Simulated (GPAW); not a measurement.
Entries from a set of simulations; values are calculated unless marked as measured.

```xyz
8
Lattice="2.864 0.000 0.000 0.000 2.864 0.000 0.000 0.000 32.175" Properties=species:S:1:pos:R:3 subject="A 8-layer slab of Al(100): work function by functional and basis" method="GPAW, PAW setups; slab in vacuum (and 2 further levels or steps)" program="GPAW 26.7.0" settings_of_one_run="mode pw, cutoff 400 eV, PBE, k mesh (11, 11), fermi-dirac smearing, smearing width 0.1 eV, nbands 200, dipole on, probe 6.8 Å" cost="10 runs, 36 min in all on 1 thread of Intel Xeon 6975P-C (Granite Rapids), shared host (the runs of this entry)" notes="The in-plane lattice was kept as typed, which isn’t the functional’s own and leaves some strain; spin-orbit coupling and temperature are left out." work_function_upper_and_lower_face="4.209 and 4.217 eV" dipole_along_the_normal="2.8e-4 e Å"
Al    1.432    1.432    9.000
Al    0.000    0.000   11.025
Al    1.432    1.432   13.050
Al    0.000    0.000   15.075
Al    1.432    1.432   17.063
Al    0.000    0.000   19.116
Al    1.432    1.432   21.145
Al    0.000    0.000   23.178
```

[Logs are printed without paths, hosts, clocks, repeated set-up lines and the standing remarks that a program may print on its own settings, such as how far it seeks lower states.]

[Hosts, paths, dates, database ids (printed as entryN), source tags and the programs' standing remarks are cut or masked in the printed files.]
